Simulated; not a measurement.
# Structural relaxation of random alloy of the zinc-blende GaP-GaAs line, x = 0.375 (64 atoms), part 3 of 3

Aim: bring random alloy of the zinc-blende GaP-GaAs line, x = 0.375 (64 atoms) to a nearby minimum of the energy and see what moves.

Kohn-Sham DFT, PBE, PAW (set soft_2), plane waves.

The cell: 32 Ga, 20 P and 12 As. The host structure and its lattice constant were typed by rule, without a check against the phase diagram. Only the Γ point is sampled in the main run, in a cell whose shortest periodic width is 11 Å.

So far. Step 3 (Cell and atoms relaxed): The relaxation changed the energy by -16.9 meV/atom, and atoms moved by 0.062 Å r.m.s., 0.14 Å at most. Step 6 (K-mesh 2×2×2): Forces differ from those of the single point at the relaxed geometry by 11 meV/Å r.m.s.; the energy by -82 meV/atom, the pressure by -0.26 GPa and the gap by +0.014 eV. It took 12 min and 8 cycles; the reference's time can't be set against it, since the two runs asked for unlike analyses.

## 7. Functional HSE06

HSE06 mixes in a quarter of exact exchange at short range, which counters self-interaction, at a higher cost.

This step: Kohn-Sham DFT, HSE06, PAW (set soft_2), plane waves.

Input file input.yaml:

```yaml
crystal:
  lattice:
    - [11.2032, -0.00194, 0.00107]
    - [-0.00194, 11.19973, 0.00042]
    - [0.00107, 0.00042, 11.2006]
  atoms:
    [... the 64 atom lines of step 5 ...]
kpoints:
  mp_grid: { grid: [1, 1, 1] }
hamiltonian:
  xc: hse06
scf:
  occupations: { method: fermi_dirac, width: 0.025 }
output:
  forces: true
  stress: true
  populations: true
  dos:
    method: { smearing: { sigma: 0.08 } }
    de: 0.05
    projected: { site_lists: { As: [As], Ga: [Ga], P: [P] } }
  eigenvalues: true
```

On the command line:

```
> dft run input.yaml --threads 4 --pin off --max-ram 8192MiB --backend cpu --events-out ev --progress --plain --runs-dir out
```

Numbers of over 12 decimals in the logs are rounded to 6 here.

The program printed:

```text
Warning: output.stress: scf.convergence.dr2_threshold = 1e-7 eV (the SCF's general default) is looser than the 1.6e-9 eV advised for a printed stress (1e-10 eV for each atom of the cell: 64, of which 16 are counted). What an SCF threshold leaves in a stress goes as its square root, and in the free energy as the threshold itself, and one threshold admits the most on a small cell: [...]
Warning: output.stress: scf.exx.energy_threshold = 1e-6 eV is looser than the 1.6e-7 eV advised for a stress under a hybrid functional (1e-8 eV for each atom of the cell: 64, of which 16 are counted). Every SCF of the exchange loop can meet its threshold on dr2 while the loop round them stops early: [...]
exact exchange: scf.exx.singularity resolves to wigner_seitz, which cuts the screened interaction at the faces of the exchange supercell's Wigner-Seitz cell, so that each pair interacts once, at the shortest of its separations (the periodic images that this leaves out come, [...]
[...]
Crystal: 64 atoms, lattice volume = 1405.371 Å³
Basis set: ecut = 420 eV, 27609 PW (Γ), exchange–correlation on 150×150×150 points (8 copies of the dense FFT grid, shifted against one another)
Bands: 418, of which v1, the nominal top of the filled ones, is band 348 counted from 1 (347 counted from 0)
Symmetry: 1 space group operations
[...]
k-points: 1
[...]
SCF iter   1: F=—  HF=-194463.674881 eV  |F-HF|=—  |Δ(HF+E_count)|=         —  Δρ=1.66e-3  dr2=2.48e-2  ethr=1.77e-3  ⟨swp⟩=20.0  Hψ=1730  notcnv=1
[...]
SCF iter   5: F=—  HF=-194463.688303 eV  |F-HF|=—  |Δ(HF+E_count)|=   7.10e-5  Δρ=7.87e-5  dr2=9.65e-5  ethr=1.09e-8  ⟨swp⟩=6.0  Hψ=1785  notcnv=0  defer=12
eigensolver tolerance schedule calibrated: the retry pair's looser diagonalisation under-reported the residual by θ = 0.22 (0.18/decade); ethr = c·dr2/N_el runs at the constant in force after the calibration composes with the one it found (an armed cap, an earlier calibration), c = 3.1e-2
SCF iter   6: F=-194463.688322 eV  HF=-194463.688325 eV  |F-HF|=2.15e-6  |Δ(HF+E_count)|=   2.18e-5  Δρ=2.09e-5  dr2=9.53e-6  ethr=4.32e-9  ⟨swp⟩=5.0  Hψ=1015  notcnv=0  defer=12
SCF 1 stopped early in 6 iterations: F = -194463.688322 eV  dr2 = 9.53e-6
[...]
Exchange kernel: α = 0.2500, screened, ω = 0.2079 Å⁻¹, Wigner–Seitz truncation, v(0) = 955.2165 eV·Å³, q-mesh 1×1×1, nearest image of the exchange supercell L = 11.20 Å, pair-density grid 50×50×50, without the augmentation charges, whose exchange is taken in its separable form (sized by the pseudopotential files, [...]
Frozen-core exchange: fock
SCF iter   1: F=—  HF=-194506.413355 eV  |F-HF|=—  |Δ(HF+E_count)|=         —  Δρ=1.27e-2  dr2=8.96e-1  ethr=1.37e-8  ⟨swp⟩=20.0  Hψ=2925  notcnv=2
[...]
SCF iter   7: F=—  HF=-194506.163895 eV  |F-HF|=—  |Δ(HF+E_count)|=   7.54e-3  Δρ=2.31e-4  dr2=4.96e-4  ethr=5.26e-9  ⟨swp⟩=6.0  Hψ=1644  notcnv=0  defer=1
SCF iter   8: F=-194506.163600 eV  HF=-194506.163610 eV  |F-HF|=9.15e-6  |Δ(HF+E_count)|=   2.85e-4  Δρ=2.44e-5  dr2=1.59e-5  ethr=5.26e-9  ⟨swp⟩=4.0  Hψ=1391  notcnv=0
SCF 2 stopped early in 8 iterations: F = -194506.163600 eV  dr2 = 1.59e-5
  Residual-converged pass: ⟨swp⟩=3.0  Hψ=894  notcnv=0  max |occ|·‖R‖ = 6.3e-6 eV (tolerance 6.7e-6 eV)  dr2=1.59e-5  dr2_onsite=1.55e-6  max |Δocc| = 2.9e-22
hybrid outer 1: dexx = +3.111e-1 eV, tail = 9.96e-4 eV
[...]
Frozen-core exchange: fock
SCF iter   1: F=—  HF=-194506.159438 eV  |F-HF|=—  |Δ(HF+E_count)|=         —  Δρ=5.55e-5  dr2=7.02e-5  ethr=7.15e-7  ⟨swp⟩=14.0  Hψ=1078  notcnv=0
[...]
SCF iter   7: F=—  HF=-194506.159470 eV  |F-HF|=—  |Δ(HF+E_count)|=   7.92e-8  Δρ=5.61e-7  dr2=1.74e-8  ethr=1.16e-11  ⟨swp⟩=5.0  Hψ=940  notcnv=0  defer=12
SCF iter   8: F=-194506.159470 eV  HF=-194506.159470 eV  |F-HF|=8.44e-10  |Δ(HF+E_count)|=   2.56e-9  Δρ=2.91e-7  dr2=5.21e-9  ethr=3.18e-12 (applied; sched 1.00e-12)  ⟨swp⟩=3.0  Hψ=802  notcnv=0
SCF 3 converged in 8 iterations: F = -194506.159470 eV  dr2 = 5.21e-9
[...]
hybrid outer 2: dexx = +3.209e-5 eV, tail = 4.99e-7 eV, Δε = 3.04e-3 eV (about 8.34e-5 eV left of the loop's levels), ΔF = 7.21e-3 eV/Å (tail 9.09e-4)
[...]
Frozen-core exchange: fock
SCF iter   1: F=—  HF=-194506.159467 eV  |F-HF|=—  |Δ(HF+E_count)|=         —  Δρ=1.56e-6  dr2=3.79e-8  ethr=3.58e-10  ⟨swp⟩=20.0  Hψ=1324  notcnv=11
[...]
SCF iter   2: F=-194506.159467 eV  HF=-194506.159467 eV  |F-HF|=5.09e-9  |Δ(HF+E_count)|=   3.78e-9  Δρ=5.59e-7  dr2=1.04e-8  ethr=8.13e-12 (applied; sched 1.31e-12)  ⟨swp⟩=4.0  Hψ=1159  notcnv=0
SCF 4 converged in 2 iterations: F = -194506.159467 eV  dr2 = 1.04e-8
[...]
hybrid SCF converged: 3 outer / 18 inner (+6 warm-up), last move |dexx| = 1.79e-8 eV, tail = 2.21e-8 eV
Stability not checked: this state was not tested for a lower state beside it, because the functional holds exact exchange (a hybrid, or Hartree-Fock), whose exchange loop this test does not read (fock_operator; see scf.lower_state_search)
Free energy (F): -194506.159467 eV
Frozen-core exchange: fock
[...]
Internal energy: -194506.159467 eV  (E = F + TS)
E sigma→0 (E₀):  -194506.159467 eV
Fermi energy:    7.622754 eV
[...]
Σ components = -194506.159467   (vs F -194506.159467, Δ=0.00e0)
--- Forces (eV/Å), atoms counted from 1 ---
  atom   1  Ga    -0.02582809     0.02097559    -0.01770550
  atom   2  P     -0.01065192     0.00099183     0.00444770
  atom   3  Ga    -0.00471743    -0.00003223     0.02939419
  atom   4  As     0.00351864     0.00828265    -0.00190059
[...]
atom  64  P     -0.00128858     0.00783592    -0.01094749
  max |Σ_I F_I| component: 2.84e-4 eV/Å
--- Stress (GPa, compression-positive) ---
       -1.989793       0.027406      -0.007900
        0.027406      -1.976127      -0.001012
       -0.007900      -0.001012      -1.983026
  P = ⅓ Tr σ = -1.9830 GPa (-19.830 kbar)
--- Band table (eV) ---
[...]
--- Löwdin populations: 64 sites ---
  site symbol       q [e]
     0     Ga     12.8785
     1      P      5.0692
     2     Ga     12.8769
[...]
63      P      5.0716
  spilling = 0.002085 (of n_electrons = 696.000000)
```

It took 14 min on 4 threads of Intel Xeon at 2.50GHz (Skylake/Cascade Lake), shared host; peak memory 4.6 GiB.

The program notes that the exchange threshold is loose for the stress and the SCF threshold is loose for the stress.

Geometry and reference: those of the single point at the relaxed geometry.

Forces differ from those of the single point at the relaxed geometry by 15 meV/Å r.m.s.; the pressure by -2.0 GPa and the gap by +0.95 eV. It took 14 min and 24 cycles; the reference's time can't be set against it, since the two runs asked for unlike analyses.

The run gave:

```yaml
free_energy: -194506.1595 eV
free_energy_per_atom: -3039.1587 eV/atom
scf_cycles: 24
pressure: -1.983 GPa
r_m_s_force_component: 0.01588 eV/Å
longest_force: 0.05188 eV/Å
fermi_energy: 7.623 eV
spacing_of_highest_filled_and_lowest_empty_level: 1.9 eV
spilling_of_the_projection: 0.002085
```

Löwdin charges by element (they lack the spilled electrons, 0.023 e an atom on average):

```
element  coordination  atoms  mean charge (e)  spread    least     most
     As           all     12          -0.0862  0.0015  -0.0893  -0.0839
     Ga           all     32            0.122   0.005    0.113    0.132
      P           all     20          -0.0709  0.0015  -0.0745  -0.0682
```

States in the cell by windows of 1 eV, zero at the Fermi level; the larger projections on atomic orbitals stand beside the total:

```
from (eV)  to (eV)  total   P p  Ga p  As p  Ga s
      -10       -9    0.0   0.0   0.0   0.0   0.0
       -9       -8    9.6   3.3   0.6   1.2   4.4
       -8       -7   16.4   4.6   1.1   2.8   7.6
       -7       -6   24.0   6.9   2.6   3.6   7.9
       -6       -5    7.4   2.7   0.3   0.8   2.0
       -5       -4   52.6  20.1  17.3  11.0   2.5
       -4       -3   12.0   5.0   4.0   2.9   0.0
       -3       -2   57.0  26.8  15.1  14.5   0.0
       -2       -1    8.1   1.8   1.9   4.2   0.0
       -1        0    4.9   2.2   0.6   2.0   0.0
        0        1    1.5   0.0   0.1   0.0   0.8
        1        2   31.4   3.3  10.5   1.9   8.0
        2        3   24.8   3.6   8.8   2.1   5.4
        3        4   18.3   2.2   7.6   1.3   1.9
        4        5   40.0   8.5  14.7   4.6   4.6
```

Between -26 and -10 eV lie 384 more states.

The stored curve holds about 576 of the 696 electrons; the rest, give or take the few that broadening carries across the Fermi level, lie in deeper levels below its range.

The levels nearest the highest filled one (over half full), pooled over k-points and spins:

```
level less the highest filled one (eV)  occupation
                                 -1.05           2
                                -0.968           2
                                -0.934           2
                               -0.0298           2
                               -0.0043           2
                                     0           2
                                  1.90           0
                                  2.06           0
                                  2.07           0
                                  2.07           0
                                  2.08           0
                                  2.14           0
```

## 8. Functional r2SCAN (500 eV)

The meta-GGA r2SCAN uses the kinetic energy density as well as the density and its gradient. Besides, the cutoff goes from 420 to 500 eV.

This step: Kohn-Sham DFT, r2SCAN, PAW (set soft_2), plane waves.

input.yaml: that of step 7 with these lines changed.

```diff
@@ -10,3 +10,3 @@
 hamiltonian:
-  xc: hse06
+  xc: r2scan
 scf:
```

The program printed:

```text
[...]
Crystal: 64 atoms, lattice volume = 1405.371 Å³
Basis set: ecut = 500 eV, 35691 PW (Γ), exchange–correlation on 360×360×360 points (64 copies of the dense FFT grid, shifted against one another)
Bands: 418, of which v1, the nominal top of the filled ones, is band 348 counted from 1 (347 counted from 0)
Symmetry: 1 space group operations
[...]
k-points: 1
[...]
SCF iter   1: F=—  HF=-194872.635567 eV  |F-HF|=—  |Δ(HF+E_count)|=         —  Δρ=9.32e-3  dr2=5.63e-1  dr2_τ=1.94e-1  ethr=1.77e-3  ⟨swp⟩=7.0  Hψ=1702  notcnv=0  defer=7
[...]
SCF iter   8: F=—  HF=-194872.968174 eV  |F-HF|=—  |Δ(HF+E_count)|=   6.22e-7  Δρ=4.81e-6  dr2=5.14e-7  dr2_τ=5.32e-9  ethr=3.75e-10  ⟨swp⟩=3.0  Hψ=650  notcnv=0  defer=59
SCF iter   9: F=-194872.968174 eV  HF=-194872.968174 eV  |F-HF|=2.27e-9  |Δ(HF+E_count)|=   1.47e-7  Δρ=1.50e-6  dr2=3.09e-8  dr2_τ=8.38e-10  ethr=1.44e-11  ⟨swp⟩=13.0  Hψ=3026  notcnv=0
SCF 1 converged in 9 iterations: F = -194872.968174 eV  dr2 = 3.09e-8
[...]
SCF converged after 9 iterations
Free energy (F): -194872.968174 eV
[...]
Internal energy: -194872.968174 eV  (E = F + TS)
E sigma→0 (E₀):  -194872.968174 eV
Fermi energy:    7.621962 eV
[...]
Σ components = -194872.968174   (vs F -194872.968174, Δ=0.00e0)
--- Forces (eV/Å), atoms counted from 1 ---
  atom   1  Ga    -0.02889848     0.02156628    -0.01996219
  atom   2  P     -0.01204968     0.00117704     0.00476193
  atom   3  Ga    -0.00514053    -0.00145552     0.03168638
  atom   4  As     0.00375411     0.01067008    -0.00149392
[...]
atom  64  P     -0.00143371     0.00778088    -0.01455690
  max |Σ_I F_I| component: 7.14e-6 eV/Å
--- Stress (GPa, compression-positive) ---
       -2.557730       0.027202      -0.007834
        0.027202      -2.545408      -0.001121
       -0.007834      -0.001121      -2.553456
  P = ⅓ Tr σ = -2.5522 GPa (-25.522 kbar)
--- Band table (eV) ---
[...]
--- Löwdin populations: 64 sites ---
  site symbol       q [e]
     0     Ga     12.8947
     1      P      5.0463
     2     Ga     12.8885
[...]
63      P      5.0485
  spilling = 0.002174 (of n_electrons = 696.000000)
```

It took 1.8 min on 4 threads; peak memory 4.4 GiB; 6.7 min of CPU time.

Geometry and reference: those of the single point at the relaxed geometry.

Forces differ from those of the single point at the relaxed geometry by 17 meV/Å r.m.s.; the pressure by -2.5 GPa and the gap by +0.49 eV.

## 9. Functional PBEsol

PBEsol restores the gradient expansion of exchange for slowly varying densities and usually gives shorter bonds in solids than PBE.

This step: Kohn-Sham DFT, PBEsol, PAW (set soft_2), plane waves.

input.yaml: that of step 8 with these lines changed.

```diff
@@ -10,3 +10,3 @@
 hamiltonian:
-  xc: r2scan
+  xc: pbesol
 scf:
```

The program printed:

```text
[...]
Crystal: 64 atoms, lattice volume = 1405.371 Å³
Basis set: ecut = 420 eV, 27609 PW (Γ), exchange–correlation on 150×150×150 points (8 copies of the dense FFT grid, shifted against one another)
Bands: 418, of which v1, the nominal top of the filled ones, is band 348 counted from 1 (347 counted from 0)
Symmetry: 1 space group operations
[...]
k-points: 1
[...]
SCF iter   1: F=—  HF=-192356.894345 eV  |F-HF|=—  |Δ(HF+E_count)|=         —  Δρ=1.82e-3  dr2=8.73e-2  ethr=1.77e-3  ⟨swp⟩=7.0  Hψ=1685  notcnv=0  defer=6
[...]
SCF iter   7: F=—  HF=-192356.807577 eV  |F-HF|=—  |Δ(HF+E_count)|=   5.56e-6  Δρ=6.47e-6  dr2=6.29e-7  ethr=4.45e-10  ⟨swp⟩=3.0  Hψ=671  notcnv=0  defer=59
SCF iter   8: F=-192356.807577 eV  HF=-192356.807577 eV  |F-HF|=2.70e-8  |Δ(HF+E_count)|=   1.16e-7  Δρ=1.60e-6  dr2=4.51e-8  ethr=1.44e-11  ⟨swp⟩=12.0  Hψ=2891  notcnv=0
SCF 1 converged in 8 iterations: F = -192356.807577 eV  dr2 = 4.51e-8
[...]
SCF converged after 8 iterations
Free energy (F): -192356.807577 eV
[...]
Internal energy: -192356.807577 eV  (E = F + TS)
E sigma→0 (E₀):  -192356.807577 eV
Entropy (-TS):   -0.000000 eV (-0.000 meV/atom)
Fermi energy:    7.449375 eV
[...]
Σ components = -192356.807577   (vs F -192356.807577, Δ=0.00e0)
--- Forces (eV/Å), atoms counted from 1 ---
  atom   1  Ga    -0.01813545     0.01023648    -0.00906170
  atom   2  P     -0.01234778    -0.00046120     0.00340176
  atom   3  Ga    -0.00539187    -0.00101108     0.01018773
  atom   4  As     0.00196329     0.01001343    -0.00330907
[...]
atom  64  P     -0.00127504     0.00401008    -0.00929401
  max |Σ_I F_I| component: 6.31e-6 eV/Å
--- Stress (GPa, compression-positive) ---
       -2.881479       0.025168      -0.007026
        0.025168      -2.870885      -0.000823
       -0.007026      -0.000823      -2.878428
  P = ⅓ Tr σ = -2.8769 GPa (-28.769 kbar)
--- Band table (eV) ---
[...]
--- Löwdin populations: 64 sites ---
  site symbol       q [e]
     0     Ga     12.9445
     1      P      5.0037
     2     Ga     12.9388
[...]
63      P      5.0054
  spilling = 0.001951 (of n_electrons = 696.000000)
```

It took 39 s on 4 threads; peak memory 1.9 GiB.

Geometry and reference: those of the single point at the relaxed geometry.

Forces differ from those of the single point at the relaxed geometry by 8.9 meV/Å r.m.s.; the pressure by -2.9 GPa and the gap by -0.076 eV.

## 10. All settings compared

Differences are against the single point at the relaxed geometry (Kohn-Sham DFT, PBE, PAW (set soft_2), plane waves), whose r.m.s. force component is 0.00606 eV/Å. Energies are set beside the reference only for runs with its functional, potentials and electron count. Times are for 4 threads of Intel Xeon at 2.50GHz (Skylake/Cascade Lake), shared host. The reference's time includes grids, which some other runs skip.

```
                       run  Δ force, r.m.s. (meV/Å)  Δ energy (meV/atom)  Δ pressure (GPa)  Δ gap (eV)  cycles     time  host memory (GiB)
                 reference                        -                    -                 -           -       9     98 s                1.9
              k-mesh 2×2×2                     11.0                -81.8            -0.264       0.014       8   12 min                6.4
          functional HSE06                     15.1                    -             -1.97       0.953      24   14 min                4.6
functional r2SCAN (500 eV)                     17.1                    -             -2.54       0.494       9  1.8 min                4.4
         functional PBEsol                     8.87                    -             -2.86     -0.0763       8     39 s                1.9
```

## 11. Summary of results

| Quantity | Value |
| --- | --- |
| energy change in the relaxation | -16.86 meV/atom |
| r.m.s. displacement | 0.062 Å |
| largest displacement | 0.142 Å |
| free energy per atom | -3038.4952 eV/atom |
| density | 4.431 g/cm³ |
| pressure | -0.01358 GPa |
| r.m.s. force component | 0.00606 eV/Å |
| gap (highest filled to lowest empty level) | 0.9475 eV |
| wall time of the 7 DFT runs | 34 min |

Relaxation lowers the energy by 16.9 meV/atom and moves atoms by 0.062 Å r.m.s.; the r.m.s. force component goes from 0.36 to 0.0061 eV/Å. Displacements are taken in the final cell, so they leave out its strain. By the final cutoffs no bond was broken or made. The cell grew by 0.0 % in volume. First to last step the energy falls by 1.079 eV, across changes of basis; the largest move, 0.14 Å, is that of Ga57. The Ga-As bonds change most in mean length: from 2.424 Å (spread 0.028) to 2.465 Å (spread 0.008). Counting bonds as in the table, all As atoms have 4, all Ga atoms have 4 and all P atoms have 4 bonded neighbours. The highest filled and lowest empty levels differ by 0.948 eV (at Γ alone); a semilocal functional tends to put such gaps too low.

Among the changes of functional, dispersion, potentials or spin set against this reference, functional r2SCAN (500 eV) moves the forces most, by 17 meV/Å r.m.s. The gap changes by +0.95 eV with HSE06.

[Logs are printed without paths, hosts, clocks, repeated set-up lines and the standing remarks that a program may print on its own settings, such as how far it seeks lower states.]

[Hosts, paths, dates, database ids (printed as entryN), source tags and the programs' standing remarks are cut or masked in the printed files.]
